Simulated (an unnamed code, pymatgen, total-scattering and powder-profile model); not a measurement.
## BaTiCo5 from bulk to particle

Space group P4/mmm (no. 123), a = 4.8833 Å, c = 4.8203 Å.

```
site  atom    x    y       z
  1c    Ba  1/2  1/2       0
  1a    Co    0    0       0
  4i    Co  1/2    0  0.7365
  1b    Ti    0    0     1/2
```

The structure is made up (other elements in a known structure type) and was relaxed with DFT (PBE) in that symmetry; it need not be stable.

The strongest bulk X-ray lines for comparison, Q = 2π/d in Å⁻¹: 1.303 (001), 1.832 (101), 2.238 (111), 2.573 (200), 2.885 (201), 3.159 (211), 3.179 (112), 3.639 (220), 4.273 (311), 4.832 (312), 5.147 (400), 5.754 (420), 5.815 (204), 6.050 (332).

Particles are cut from the crystal about its first atom and not relaxed, so they need not be stoichiometric, and a nominal size takes in whole layers of atoms alone. The x-ray intensity is calculated by the Debye equation, I(Q) = Σ fi fj sin(Qr)/(Qr), with B = 0.64 Å², in vacuum. Maxima above Q = 0.8 Å⁻¹ and a tenth of the highest that stand out by 2 % of it or more (shoulders and weak bumps aren't listed), 20 at most, are given as Q in Å⁻¹ (height with the highest as 100, FWHM above the lower neighbouring dip in Å⁻¹, a dash where overlap or the end of the range hides it). Those well below the first Bragg line are fringes of the particle's shape; in small particles that line itself broadens and may shift down.

A sphere (diameter 16 Å), Ba19Co84Ti8, 111 atoms:

1.21 (43, -), 2.51 (99, -), 3.13 (100, -), 4.82 (62, 0.42), 5.80 (39, -).

A sphere (diameter 36 Å), Ba203Co1076Ti208, 1487 atoms:

0.86 (11, 0.09), 1.29 (17, 0.21), 1.82 (24, 0.20), 2.24 (34, -), 2.57 (87, 0.18), 2.88 (18, -), 3.17 (100, 0.19), 3.63 (34, 0.18), 4.26 (15, -), 4.83 (54, 0.20), 5.16 (18, 0.21), 5.78 (26, -).

A cube (edge 20 Å), Ba125Co400Ti64, 589 atoms:

0.99 (15, 0.13), 1.31 (37, 0.21), 1.85 (44, -), 2.20 (48, 0.17), 2.57 (86, 0.22), 3.17 (100, 0.25), 3.63 (36, 0.21), 4.23 (23, -), 4.82 (56, 0.25), 5.19 (24, -), 5.79 (30, -).

Another particle, a sphere, gives: 0.92 (25, -), 1.28 (23, -), 2.55 (86, 0.39), 3.16 (100, 0.30), 3.64 (39, -), 4.22 (21, -), 4.82 (55, 0.36), 5.80 (32, -).

**Question.** How large is it?

Scherrer's relation in Q reads D ≈ 2π × 0.9/ΔQ. The narrowest strong maximum with a readable width, at 3.16 Å⁻¹ with ΔQ = 0.30 Å⁻¹, gives 19 Å. That is rough: merged lines widen a maximum, a width read above overlapping tails runs narrow, and for a sphere the mean column length is 3/4 of the diameter; in other shapes each line measures the size along its own normal. The particle was a sphere (diameter 20 Å), Ba33Co188Ti32, 253 atoms.

Small-angle scattering of one of these particles (intensity per atom):

```
Q (Å⁻¹)         I
  0.020  2.28e+05
  0.024  2.27e+05
  0.029  2.26e+05
  0.036  2.24e+05
  0.043  2.21e+05
  0.053  2.18e+05
  0.064  2.12e+05
  0.078  2.04e+05
  0.094  1.92e+05
  0.115  1.76e+05
  0.139  1.55e+05
  0.169  1.27e+05
  0.205  9.39e+04
  0.249  5.84e+04
  0.303  2.67e+04
  0.367  6.25e+03
  0.446      28.4
  0.542  1.39e+03
  0.658       956
  0.798      46.9
  0.969       252
  1.177       197
  1.429       225
```

Q: What do the Guinier range and the first minimum give?

ln I against Q² below Q Rg ≈ 1.1 gives Rg = 7.8 Å (from the coordinates, 7.7 Å). A uniform sphere has Rg = √(3/5) R, so R ≈ 10.1 Å, and its first minimum at QR = 4.49; the minimum of the full curve, at 0.450 Å⁻¹, gives R ≈ 10.0 Å. It is the sphere (diameter 20 Å).

Measured cost of this study's runs, whether or not they are used above (BaTiCo5), all on 4 threads of Arm Neoverse V1, shared host:

| program | run | level | atoms | k-mesh | cutoff | wall time |
| --- | --- | --- | --- | --- | --- | --- |
| pymatgen | X-ray powder pattern | – | – | – | – | 1.4 s |
| unnamed code | cell relaxation | PBE, spin-polarised | 7 | 7×7×4 | 420 eV | 4.9 min |

[Logs are printed without paths, hosts, clocks, repeated set-up lines and the standing remarks that a program may print on its own settings, such as how far it seeks lower states.]

[A formula made up here can match a known compound.]
